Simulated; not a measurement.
# Stretching the linear Ru chain

Aim: how do moment and conductance of the linear Ru chain follow its length?

Method: DFT LDA, plane waves, PAW; relaxation of a chain's period, in the first sound run; inputs show where later runs differ.

## 1. Set-up

The cell holds 1 atom: 1 Ru. Its edges and angles: a = 7.500 Å, b = 7.500 Å, c = 2.716 Å, α = 90.0°, β = 90.0°, γ = 90.0°. Vacuum lies along a and b. The structure's axis is c.

## 2. The relaxed wire

Band widths follow the bond lengths, so the chain is relaxed first. The atoms and the third cell vector are free; the box across stays fixed as vacuum. Moments are seeded so that a magnetic state can form if it lies lower. A Fermi-Dirac smearing is set since the result may be a metal. The pressure printed is a third of the stress's trace over the whole box, vacuum included; only the stress along the axis is relaxed.

input.yaml

```yaml
crystal:
  lattice:
    - [7.5, 0.0, 0.0]
    - [0.0, 7.5, 0.0]
    - [0.0, 0.0, 2.7156]
  atoms:
    - { symbol: Ru, position: [0.5, 0.5, 0.0], spin: 2.0 }
magnetization:
  spin_polarized: true
kpoints:
  mp_grid: { grid: [1, 1, 30] }
scf:
  occupations: { method: fermi_dirac, width: 0.05 }
hamiltonian:
  xc: lda
relax:
  cell: { fix: [a, b, alpha, beta, gamma] }
  max_steps: 60
```

Run with:

```sh
$ dft run input.yaml --threads 4 --pin off --max-ram 8192MiB --backend cpu --events-out ev --progress --plain --runs-dir out
```

Numbers of over 12 decimals in the logs are rounded to 6 here.

Output:

```text
Engine: dft, aarch64-unknown-linux-gnu
Pseudopotentials: kind: paw
Pseudopotential: Ru, paw, valence charge 16, recommended cutoff 420 eV (normal), Ru.paw
Functional definition: SPW92
  exchange = slater_x
  correlation = pw_c
Crystal: 1 atoms, lattice volume = 152.752 Å³
Basis set: ecut = 420 eV, 3033 PW (Γ)
Bands: 13, of which v1, the nominal top of the filled ones, is band 8 counted from 1 (7 counted from 0)
Symmetry: 16 space group operations
Space group: P4/mmm (ITA 123), of the structure as read, at distance tolerance 5.3e-5 Å
Magnetic group: BNS 123.339 (UNI 999), of the structure as read, at distance tolerance 5.3e-5 Å
k-points: 16 of 30
Non-local potential: Ru, projectors of the file, l = 0: 3, l = 1: 2, l = 2: 2, l = 3: 1
PAW form: soft (Blöchl's): semilocal exchange-correlation on the pseudo side does not see the compensation charge
PAW frozen core: Ru, regenerated for the run's functional, and the local potential with it (the file was generated under x = pbe(κ = 0.804, μ = 0.219515), c = pbe(β = 0.066725))
PAW one-centre angular grid: Ru, 590 points (default); XC on 64 Gauss nodes
Initial density: superposition of atomic densities (neutral atoms: chi_scale 0, normalization atom)
Starting moments: Σ|m| = 2 μB on 1 of 1 site
Initial wavefunctions: pseudopotential atomic-orbital guess
Functional: x = slater, c = lda
iter 1 solved again at ethr=2.51e-3 eV; its pass at ethr=3.10e-3 eV (dr2=4.02e-1 eV) is discarded
SCF iter   1: F=—  HF=-5752.196491 eV  |F-HF|=—  |Δ(HF+E_count)|=         —  Δρ=1.33e-2 (↑1.02e-2 ↓1.33e-2)  dr2=4.10e-1  dr2_m=1.13e-1  M=2.146 μB ∫|m|=2.146 μB  β_m=0.30  ethr=2.51e-3  ⟨swp⟩=1.0  Hψ=2782  notcnv=0
Mixer restart at iter 1: flushing history
preconditioner: auto → LDOS  [metal: Δε(μ)=0.025 eV  Ē_g=4.819 eV  σ=0.050 eV  W_gap=0.12  n_scr=12 (ndim 8)  ℏωp=8.5 eV  f_vac=0.662  D(μ)=5.03/eV (n_scr^D=26)]
spin=Collinear: LDOS preconditioning applied to the charge; magnetization (m = ρ↑ − ρ↓) channel mixes plain (no charge-response kernel on spin).
SCF iter   2: F=—  HF=-5752.093493 eV  |F-HF|=—  |Δ(HF+E_count)|=   1.03e-1  Δρ=8.97e-3 (↑6.45e-3 ↓8.97e-3)  dr2=1.67e-1  dr2_m=5.19e-2  M=2.187 μB ∫|m|=2.187 μB  β_m=0.57  ethr=2.51e-3  ⟨swp⟩=1.5  Hψ=437  notcnv=0
SCF iter   3: F=—  HF=-5752.126745 eV  |F-HF|=—  |Δ(HF+E_count)|=         —  Δρ=1.14e-2 (↑1.14e-2 ↓9.95e-3)  dr2=2.46e-2  dr2_m=1.50e-1  M=2.845 μB ∫|m|=2.845 μB  β_m=0.57  ethr=1.04e-3  ⟨swp⟩=2.1  Hψ=725  notcnv=0
Mixer restart at iter 3: flushing history
SCF iter   4: F=—  HF=-5752.124639 eV  |F-HF|=—  |Δ(HF+E_count)|=   2.11e-3  Δρ=7.19e-3 (↑7.19e-3 ↓6.61e-3)  dr2=7.77e-3  dr2_m=6.31e-2  M=2.995 μB ∫|m|=2.995 μB  β_m=0.79  ethr=1.54e-4  ⟨swp⟩=2.8  Hψ=826  notcnv=0
SCF iter   5: F=—  HF=-5752.125377 eV  |F-HF|=—  |Δ(HF+E_count)|=   7.38e-4  Δρ=1.73e-3 (↑1.29e-3 ↓1.73e-3)  dr2=1.13e-3  dr2_m=3.00e-3  M=3.134 μB ∫|m|=3.134 μB  β_m=0.73  ethr=4.86e-5  ⟨swp⟩=2.0  Hψ=872  notcnv=0  defer=2
SCF iter   6: F=—  HF=-5752.124714 eV  |F-HF|=—  |Δ(HF+E_count)|=   6.63e-4  Δρ=3.38e-4 (↑3.01e-4 ↓3.38e-4)  dr2=5.08e-5  dr2_m=1.35e-4  M=3.123 μB ∫|m|=3.123 μB  β_m=0.86  ethr=7.03e-6  ⟨swp⟩=2.3  Hψ=693  notcnv=0  defer=2
SCF iter   7: F=—  HF=-5752.124762 eV  |F-HF|=—  |Δ(HF+E_count)|=   4.83e-5  Δρ=1.58e-4 (↑1.58e-4 ↓1.39e-4)  dr2=6.79e-6  dr2_m=2.87e-5  M=3.118 μB ∫|m|=3.118 μB  β_m=0.88  ethr=3.18e-7  ⟨swp⟩=2.6  Hψ=674  notcnv=0  defer=2
SCF iter   8: F=—  HF=-5752.124763 eV  |F-HF|=—  |Δ(HF+E_count)|=   1.17e-6  Δρ=2.60e-5 (↑1.15e-5 ↓2.60e-5)  dr2=4.59e-7  dr2_m=3.55e-7  M=3.119 μB ∫|m|=3.119 μB  β_m=0.94  ethr=4.24e-8  ⟨swp⟩=2.7  Hψ=684  notcnv=0  defer=2
SCF iter   9: F=—  HF=-5752.124764 eV  |F-HF|=—  |Δ(HF+E_count)|=   2.65e-7  Δρ=6.37e-6 (↑3.23e-6 ↓6.37e-6)  dr2=9.47e-8  dr2_m=1.53e-8  M=3.119 μB ∫|m|=3.119 μB  β_m=0.88  ethr=2.87e-9  ⟨swp⟩=2.4  Hψ=667  notcnv=0  defer=2
SCF iter  10: F=-5752.124764 eV  HF=-5752.124764 eV  |F-HF|=1.52e-8  |Δ(HF+E_count)|=   1.86e-9  Δρ=2.39e-6 (↑1.43e-6 ↓2.39e-6)  dr2=1.92e-8  dr2_m=1.93e-9  M=3.119 μB ∫|m|=3.119 μB  ethr=5.92e-10  ⟨swp⟩=2.3  Hψ=1434  notcnv=0
SCF 1 converged in 10 iterations: F = -5752.124764 eV  dr2 = 1.92e-8
  greatest PAW one-centre occupation: 1.002 electrons in one spin orbital (limit 2), on the Ru atom at site 0 (counted from 0), in its partial waves of l = 0
relax step   1: F+E_penalty+E_count = -5752.12476366 eV  Δ(F+E_penalty+E_count) = +0.000e0 eV  max|allowed force component| = 0.000e0 eV/Å  Δτ_max = 0.0000 Å  P = -2.045 GPa  Ω = 152.752 Å³  fix = [a, b, alpha, beta, gamma]  reactions: a -0.175, b -0.175 GPa  (10 SCF iters, dr2 threshold 1.00e-7 eV, accepted)
Crystal: 1 atoms, lattice volume = 145.306 Å³
Basis set: ecut = 420 eV, 2857 PW (Γ)
Initial density: handed on by an earlier stage of this run
Starting moments: Σ|m| = 2 μB on 1 of 1 site; this step starts from the density that it was given
Initial wavefunctions: those handed on with the density
iter 1 solved again at ethr=3.76e-4 eV; its pass at ethr=3.10e-3 eV (dr2=6.01e-2 eV) is discarded
SCF iter   1: F=—  HF=-5752.520136 eV  |F-HF|=—  |Δ(HF+E_count)|=         —  Δρ=1.65e-2 (↑1.65e-2 ↓1.10e-2)  dr2=6.03e-2  dr2_m=2.34e-1  M=2.332 μB ∫|m|=2.332 μB  β_m=0.30  ethr=3.76e-4  ⟨swp⟩=1.0  Hψ=3019  notcnv=0
preconditioner: auto → LDOS  [metal: Δε(μ)=0.030 eV  Ē_g=5.158 eV  σ=0.050 eV  W_gap=0.14  n_scr=20 (ndim 8)  ℏωp=8.7 eV  f_vac=0.675  D(μ)=3.83/eV (n_scr^D=20)]
spin=Collinear: LDOS preconditioning applied to the charge; magnetization (m = ρ↑ − ρ↓) channel mixes plain (no charge-response kernel on spin).
SCF iter   2: F=—  HF=-5752.487460 eV  |F-HF|=—  |Δ(HF+E_count)|=   3.27e-2  Δρ=1.19e-2 (↑1.19e-2 ↓8.65e-3)  dr2=2.31e-2  dr2_m=1.32e-1  M=2.286 μB ∫|m|=2.287 μB  β_m=0.65  ethr=3.76e-4  ⟨swp⟩=1.7  Hψ=499  notcnv=0
SCF iter   3: F=—  HF=-5752.466574 eV  |F-HF|=—  |Δ(HF+E_count)|=   2.09e-2  Δρ=2.86e-3 (↑2.86e-3 ↓2.47e-3)  dr2=1.32e-3  dr2_m=8.65e-3  M=2.029 μB ∫|m|=2.029 μB  β_m=0.82  ethr=1.45e-4  ⟨swp⟩=2.7  Hψ=819  notcnv=0
SCF iter   4: F=—  HF=-5752.472066 eV  |F-HF|=—  |Δ(HF+E_count)|=   5.49e-3  Δρ=1.38e-3 (↑1.32e-3 ↓1.38e-3)  dr2=2.61e-4  dr2_m=2.25e-3  M=1.852 μB ∫|m|=1.853 μB  β_m=0.91  ethr=8.24e-6  ⟨swp⟩=2.0  Hψ=762  notcnv=0
SCF iter   5: F=—  HF=-5752.473291 eV  |F-HF|=—  |Δ(HF+E_count)|=   1.22e-3  Δρ=5.24e-4 (↑3.95e-4 ↓5.24e-4)  dr2=9.28e-5  dr2_m=2.41e-4  M=1.692 μB ∫|m|=1.693 μB  β_m=0.92  ethr=1.63e-6  ⟨swp⟩=2.9  Hψ=862  notcnv=0
[...]
relax step   4: F+E_penalty+E_count = -5753.28857222 eV  Δ(F+E_penalty+E_count) = -3.773e-1 eV  max|allowed force component| = 0.000e0 eV/Å  Δτ_max = 0.0000 Å  P = -2.454 GPa  Ω = 130.468 Å³  energy of the carried Pulay correction = +3.073e-4 eV  fix = [a, b, alpha, beta, gamma]  reactions: a -0.186, b -0.186 GPa  (8 SCF iters, dr2 threshold 1.00e-7 eV, accepted)
[...]
relax step   5: F+E_penalty+E_count = -5753.52346893 eV  Δ(F+E_penalty+E_count) = -2.349e-1 eV  max|allowed force component| = 0.000e0 eV/Å  Δτ_max = 0.0000 Å  P = -1.121 GPa  Ω = 123.021 Å³  energy of the carried Pulay correction = +4.181e-4 eV  fix = [a, b, alpha, beta, gamma]  reactions: a -0.188, b -0.188 GPa  (18 SCF iters, dr2 threshold 1.00e-7 eV, accepted)
[...]
relax step   6: F+E_penalty+E_count = -5753.53589028 eV  Δ(F+E_penalty+E_count) = -1.242e-2 eV  max|allowed force component| = 0.000e0 eV/Å  Δτ_max = 0.0000 Å  P = +0.707 GPa  Ω = 118.442 Å³  energy of the carried Pulay correction = +4.886e-4 eV  fix = [a, b, alpha, beta, gamma]  reactions: a -0.191, b -0.191 GPa  (10 SCF iters, dr2 threshold 1.00e-7 eV, accepted)
[...]
relax step   7: F+E_penalty+E_count = -5753.54973828 eV  Δ(F+E_penalty+E_count) = -1.385e-2 eV  max|allowed force component| = 0.000e0 eV/Å  Δτ_max = 0.0000 Å  P = -0.221 GPa  Ω = 120.529 Å³  energy of the carried Pulay correction = +4.563e-4 eV  fix = [a, b, alpha, beta, gamma]  reactions: a -0.190, b -0.190 GPa  (11 SCF iters, dr2 threshold 1.00e-7 eV, accepted)
[...]
relax step   8: F+E_penalty+E_count = -5753.54994793 eV  Δ(F+E_penalty+E_count) = -2.096e-4 eV  max|allowed force component| = 0.000e0 eV/Å  Δτ_max = 0.0000 Å  P = -0.123 GPa  Ω = 120.289 Å³  energy of the carried Pulay correction = +4.600e-4 eV  fix = [a, b, alpha, beta, gamma]  reactions: a -0.190, b -0.190 GPa  (6 SCF iters, dr2 threshold 1.00e-7 eV, accepted)
Initial wavefunctions: pseudopotential atomic-orbital guess (no wavefunctions were taken with the density)
iter 1 solved again at ethr=1.46e-7 eV; its pass at ethr=3.10e-3 eV (dr2=2.33e-5 eV) is discarded
SCF iter   1: F=—  HF=-5753.549250 eV  |F-HF|=—  |Δ(HF+E_count)|=         —  Δρ=8.32e-5 (↑8.31e-5 ↓8.32e-5)  dr2=5.89e-6  dr2_m=2.03e-11  M=0.000 μB ∫|m|=0.000 μB  β_m=0.65  ethr=1.46e-7  ⟨swp⟩=3.7  Hψ=3690  notcnv=0
preconditioner: auto → Resta (q_TF=auto, 1.949 Å⁻¹)  ε∞=2.9  [insulator: Δε(μ)=0.153 eV  Ē_g=6.940 eV  σ=0.050 eV  W_gap=0.64  n_scr=20 (ndim 8)  ℏωp=9.6 eV  f_vac=0.680  D(μ)=2.05/eV (n_scr^D=12)  ε∞_Penn≈2.9  vacuum switching on, ρ_ref=3.5e-3 e/Å³]
spin=Collinear: Resta preconditioning applied to the charge; magnetization (m = ρ↑ − ρ↓) channel mixes plain (no charge-response kernel on spin).
SCF iter   2: F=—  HF=-5753.549251 eV  |F-HF|=—  |Δ(HF+E_count)|=   2.19e-7  Δρ=2.89e-5 (↑2.89e-5 ↓2.88e-5)  dr2=1.32e-6  dr2_m=3.99e-12  M=0.000 μB ∫|m|=0.000 μB  β_m=0.46  ethr=3.68e-8  ⟨swp⟩=3.0  Hψ=715  notcnv=0
SCF iter   3: F=—  HF=-5753.549251 eV  |F-HF|=—  |Δ(HF+E_count)|=   7.00e-7  Δρ=1.86e-5 (↑1.86e-5 ↓1.86e-5)  dr2=2.48e-7  dr2_m=2.88e-12  M=0.000 μB ∫|m|=0.000 μB  β_m=0.68  ethr=8.27e-9  ⟨swp⟩=2.2  Hψ=554  notcnv=0
SCF iter   4: F=—  HF=-5753.549252 eV  |F-HF|=—  |Δ(HF+E_count)|=   1.07e-6  Δρ=3.14e-6 (↑3.14e-6 ↓3.10e-6)  dr2=6.27e-8  dr2_m=7.76e-13  M=0.000 μB ∫|m|=0.000 μB  β_m=0.84  ethr=1.55e-9  ⟨swp⟩=2.1  Hψ=556  notcnv=0
SCF iter   5: F=—  HF=-5753.549253 eV  |F-HF|=—  |Δ(HF+E_count)|=   2.26e-7  Δρ=7.27e-7 (↑7.27e-7 ↓7.08e-7)  dr2=5.16e-9  dr2_m=1.51e-13  M=0.000 μB ∫|m|=0.000 μB  β_m=0.92  ethr=3.92e-10  ⟨swp⟩=2.5  Hψ=648  notcnv=0
SCF iter   6: F=—  HF=-5753.549253 eV  |F-HF|=—  |Δ(HF+E_count)|=   7.97e-9  Δρ=2.14e-7 (↑2.07e-7 ↓2.14e-7)  dr2=2.48e-10  dr2_m=2.04e-14  M=0.000 μB ∫|m|=0.000 μB  β_m=0.96  ethr=3.22e-11  ⟨swp⟩=2.7  Hψ=702  notcnv=0
SCF iter   7: F=—  HF=-5753.549253 eV  |F-HF|=—  |Δ(HF+E_count)|=  7.71e-10  Δρ=4.01e-8 (↑3.57e-8 ↓4.01e-8)  dr2=5.96e-12  dr2_m=9.59e-15  M=0.000 μB ∫|m|=0.000 μB  β_m=0.98  ethr=1.55e-12  ⟨swp⟩=2.5  Hψ=695  notcnv=0
SCF iter   8: F=-5753.549253 eV  HF=-5753.549253 eV  |F-HF|=9.09e-13  |Δ(HF+E_count)|=  4.46e-11  Δρ=4.16e-9 (↑3.47e-9 ↓4.16e-9)  dr2=8.14e-14  dr2_m=2.92e-16  M=0.000 μB ∫|m|=0.000 μB  ethr=1.00e-12  ⟨swp⟩=4.4  Hψ=1663  notcnv=0
the starting moments were not kept: the SCF closed with an absolute magnetisation of 8.9e-8 μB, where they sum to 2 μB in size (1 site). That is at most 0.1 of that sum. Measured as dr2_m measures the in/out step, that magnetisation stands 4.7e-15 eV from none, at or under the dr2_threshold of 1.0e-11 eV: it is no larger than a step whose dr2_m would equal this threshold.
SCF 9 converged in 8 iterations: F = -5753.549253 eV  dr2 = 8.14e-14
relax step   9: F+E_penalty+E_count = -5753.54925254 eV  Δ(F+E_penalty+E_count) = +6.954e-4 eV  max|allowed force component| = 0.000e0 eV/Å  Δτ_max = 0.0000 Å  P = -0.122 GPa  Ω = 120.289 Å³  fix = [a, b, alpha, beta, gamma]  reactions: a -0.189, b -0.189 GPa  stress off target by 1.04e-2 GPa on what of the cell is left free  SCF on the basis re-selected at this cell (its energy is not comparable with the rows above)  (8 SCF iters)
basis re-selected at this cell: Δ(F+E_penalty+E_count) = +6.954e-4 eV, ΔP = +0.001 GPa vs the last step (what re-selecting the basis moved, of the pressure what is left beyond the Pulay correction that the steps carried, after the strain that the cell walked since its last selection, with what the two solves' SCF thresholds leave and, on support functions, any second-order correction that the steps lacked; it is no measure of the basis error at this ecutwfc). The dense FFT grid was sized anew with the basis: this SCF ran on 54×54×15 points, the steps before it on 54×54×20, so part of this shift can come from that change (see relax.cell in the input reference). [rest of the remark cut]
SCF converged after 8 iterations
Magnetization: 0.0000 μB (8.0000 up, 8.0000 down)
Absolute magnetization: 0.0000 μB (∫|ρ↑−ρ↓|, with the PAW one-centre terms)
Spin contamination: 0.0000 ħ² per cell (⟨S²⟩ above its minimum at these occupations)
Per-site moments (μB) at R_I (Å): [(6.268259529857458e-8, 0.882120)]
Free energy (F): -5753.549253 eV
Harris-Foulkes:  -5753.549253 eV  (|F-HF|=9.09e-13)
Internal energy: -5753.531217 eV  (E = F + TS)
E sigma→0 (E₀):  -5753.540235 eV
Entropy (-TS):   -0.018036 eV (-18.036 meV/atom)
Fermi energy:    -2.192628 eV
--- Per-component energies (eV) ---
  E_band       = -450.676447
  E_kinetic    = 516.136832
  E_local      = -4739.995107  (includes V_loc(G=0)·N_el)
  E_nonlocal   = 354.408690
  E_hartree    = 1940.383112
  E_xc         = -185.184181
  E_vxc        = -233.221743  (∫ρ·V_xc dr)
  E_paw        = -3343.955162  (= ΣΔE_a)
  E_vpaw       = -228.771102  (= ΣTr[D̂ρ^β])
  E_aug_tail   = -0.000228  (compensation charges beyond the density's cutoff)
  E_ewald      = -295.896858
  E_core_change = 0.571685  (= ΣΔE_core)
  E_smearing   = -0.018036  (= −TS)
  E_closure    = 0.000000  (closes the sum)
  Σ components = -5753.549253   (vs F -5753.549253, Δ=0.00e0)
--- Forces (eV/Å), atoms counted from 1 ---
  atom   1  Ru    -0.00000000    -0.00000000     0.00000000
  max |Σ_I F_I| component: 1.26e-29 eV/Å
--- Stress (GPa, compression-positive) ---
       -0.188735      -0.000000      -0.000000
       -0.000000      -0.188735      -0.000000
       -0.000000      -0.000000       0.010439
  P = ⅓ Tr σ = -0.1223 GPa (-1.223 kbar)
--- Relaxed structure (8 steps of the walk, 8 accepted, 1 SCFs on fresh bases) ---
  F+E_penalty+E_count = -5753.54925254 eV   max|allowed force component| = 0.000e0 eV/Å   (the final SCF, on the basis selected at the relaxed cell)
  cell:  # Å, volume = 120.2891 Å³
    - [7.5, 0, 0]
    - [0, 7.5, 0]
    - [0, 0, 2.138473]
  atoms:
    - { symbol: Ru, position: [0.5, 0.5, 0.0] }
```

Wall time 12 s (4 threads of Arm Neoverse V1, shared host); peak memory 0.39 GiB.

Step by step:

```csv
step,energy less that of the first step (eV),largest force component (eV/Å),pressure (GPa),volume (Å³)
1,0.0000,0.0000,-2.05,152.75
2,-0.3487,0.0000,-3.27,145.31
3,-0.7865,0.0000,-3.15,137.86
4,-1.1638,0.0000,-2.45,130.47
5,-1.3987,0.0000,-1.12,123.02
6,-1.4111,0.0000,0.71,118.44
7,-1.4250,0.0000,-0.22,120.53
8,-1.4252,0.0000,-0.12,120.29
9*,-1.4245,0.0000,-0.12,120.29
```

Relaxation steps marked * repeat the geometry before them on a plane-wave basis chosen anew for their cell, so energy and pressure can jump there.

```csv
cell as run,before,after,change
c (Å),2.716,2.138,-21.3 %
```

Final coordinates:

```xyz
1
Lattice="7.5000 0.0000 0.0000 0.0000 7.5000 0.0000 0.0000 0.0000 2.1385" Properties=species:S:1:pos:R:3
Ru    3.7500    3.7500    0.0000
```

This step gave:

- energy at zero smearing: -5753.5402 eV
- cell length along the wire: 2.138 Å

The cell's length comes to 2.138 Å with no moment. That is -21 % against the start, more than a small adjustment.

The cell shrank by 21.3 % in its periodic edges.

## 3. The chain at a fixed length, period over the relaxed period 0.88, k-mesh 1×1×43

This step: DFT LDA, plane waves, PAW; channels and complex bands of a perfect chain.

The period is set to 0.88 times the relaxed one: shorter bonds widen the bands.

The cell differs from the one that the last finished run ended in (c 2.138 → 1.882 Å).

input.yaml, the sections that differ from step 2:

```yaml
crystal:
  lattice:
    - [7.5, 0.0, 0.0]
    - [0.0, 7.5, 0.0]
    - [0.0, 0.0, 1.8818560962]
  atoms:
    - { symbol: Ru, position: [0.5, 0.5, 0.0], spin: 2.0 }
kpoints:
  mp_grid: { grid: [1, 1, 43] }
output:
  transmission:
    e_range: [-2, 2]
    de: 0.035
    kmesh: [1, 1]
    reduced_basis: true
    leads: [[0, 0]]
  stress: true
# magnetization, scf, hamiltonian: as in step 2
# relax: removed
```

Output:

```text
[...]
Crystal: 1 atoms, lattice volume = 105.854 Å³
Basis set: ecut = 420 eV, 2047 PW (Γ)
Bands: 13, of which v1, the nominal top of the filled ones, is band 8 counted from 1 (7 counted from 0)
Symmetry: 16 space group operations
[...]
k-points: 22 of 43
[...]
Starting moments: Σ|m| = 2 μB on 1 of 1 site
[...]
SCF iter  11: F=-5752.268302 eV  HF=-5752.268302 eV  |F-HF|=2.73e-12  |Δ(HF+E_count)|=  3.64e-12  Δρ=6.76e-9 (↑6.76e-9 ↓3.67e-9)  dr2=7.18e-14  dr2_m=1.09e-14  M=-0.000 μB ∫|m|=0.000 μB  ethr=1.00e-12  ⟨swp⟩=1.9  Hψ=1440  notcnv=0
SCF 1 converged in 11 iterations: F = -5752.268302 eV  dr2 = 7.18e-14
[...]
transmission: 6 of 36 steps passed
transmission: 9 of 36 steps passed
[...]
transmission: 36 of 36 steps passed
SCF converged after 11 iterations
Magnetization: -0.0000 μB (8.0000 up, 8.0000 down)
Absolute magnetization: 0.0000 μB (∫|ρ↑−ρ↓|, with the PAW one-centre terms)
[...]
Per-site moments (μB) at R_I (Å): [(-7.881208903139207e-8, 0.776266)]
Free energy (F): -5752.268302 eV
[...]
Internal energy: -5752.256959 eV  (E = F + TS)
E sigma→0 (E₀):  -5752.262631 eV
Entropy (-TS):   -0.011343 eV (-11.343 meV/atom)
Fermi energy:    -1.332940 eV
[...]
--- Stress (GPa, compression-positive) ---
       -0.197392       0.000000       0.000000
        0.000000      -0.197392       0.000000
        0.000000       0.000000      35.588296
  P = ⅓ Tr σ = 11.7312 GPa (117.312 kbar)
--- Band table (eV; the first three rows and the last of 44) ---
  k-point 0 ↑: bands = [... 4 lower, -10.0603, -4.3525, -4.3470, -3.4575, 0.8842, 0.8842, 3.1820, 3.6784, ... 1 higher]
  k-point 1 ↑: bands = [... 4 lower, -9.9707, -4.3381, -4.3326, -3.4296, 0.8571, 0.8571, 3.2052, 3.5996, ... 1 higher]
  k-point 2 ↑: bands = [... 4 lower, -9.7056, -4.2951, -4.2897, -3.3455, 0.7608, 0.7608, 3.2749, 3.4015, ... 1 higher]
  k-point 21 ↓: bands = [... 4 lower, -8.9619, -8.9619, -0.8860, -0.8854, 2.2581, 7.0622, 11.3071, 11.3071, ... 1 higher]
--- Transmission ---
  basis      : 497 plane waves across, 3 finite elements along
  points     : 1, standing for a mesh of 1 x 1
  filling    : by the input's occupations and mesh, since the crystals that have channels conduct as metals do. If one of these is a semiconductor, that mesh has misplaced its level
  energies   : 115 from -2.000000 to 1.990000 eV about the Fermi level, 0.035000 eV apart; the leads are filled to 0.000000 eV, and channels, transmission and decay are at -0.005000 eV
  crystal 0  : Ru1, at the sites [0, 0], period 1.8819 Å: whole cells are its period
    offset         : up to 0.0000 Å between an atom of the period and one for which it stands
    filled         : 6.7 meV under the level at which it is neutral
    channels       : 6.000000e0 up, 6.000000e0 down
    conductance    : 8.2646e14 S/m² at 300 K; may be off by some 0.0 % by where its bands' edges are placed, 0.0 % from the distance to neutral
```

The job ended after 20 s (4 threads; peak memory 0.45 GiB; 68 s of CPU time).

Reading the cycles: dr2 is the Hartree energy of the density residual (eV), the measure of convergence; HF is the Harris–Foulkes estimate of the energy, which meets the free energy F at convergence.

This step gave:

```
energy at zero smearing                                   : -5752.2626 eV
channels at the energy nearest the Fermi level, spin up   : 6
channels at the energy nearest the Fermi level, spin down : 6
conductance of the lead as this run defines it            : 6.000 G₀
band gap                                                  : 0 eV
```

The open channels of the lead by energy, zero at the Fermi level:

```csv
energy (eV),spin up,spin down
-2.000,6,6
-1.895,6,6
-1.790,6,6
-1.685,6,6
-1.615,6,6
-1.510,6,6
-1.405,6,6
-1.300,6,6
-1.195,6,6
-1.090,6,6
-0.985,6,6
-0.915,6,6
-0.810,6,6
-0.705,6,6
-0.600,6,6
-0.495,6,6
-0.390,6,6
-0.285,6,6
-0.215,6,6
-0.110,6,6
-0.005,6,6
0.100,6,6
0.205,6,6
0.310,6,6
0.415,6,6
0.485,4,4
0.590,4,4
0.695,4,4
0.800,4,4
0.905,4,4
1.010,4,4
1.115,4,4
1.185,4,4
1.290,4,4
1.395,4,4
1.500,4,4
1.605,4,4
1.710,4,4
1.815,4,4
1.885,4,4
```

At the computed energy nearest the Fermi level there are 6 spin-up and 6 spin-down channels, and the thermal average gives 6.00 G₀.

(Continued in part 2 of 2.)

[Logs are printed without paths, hosts, clocks, repeated set-up lines and the standing remarks that a program may print on its own settings, such as how far it seeks lower states.]

[Hosts, paths, dates, database ids (printed as entryN), source tags and the programs' standing remarks are cut or masked in the printed files.]
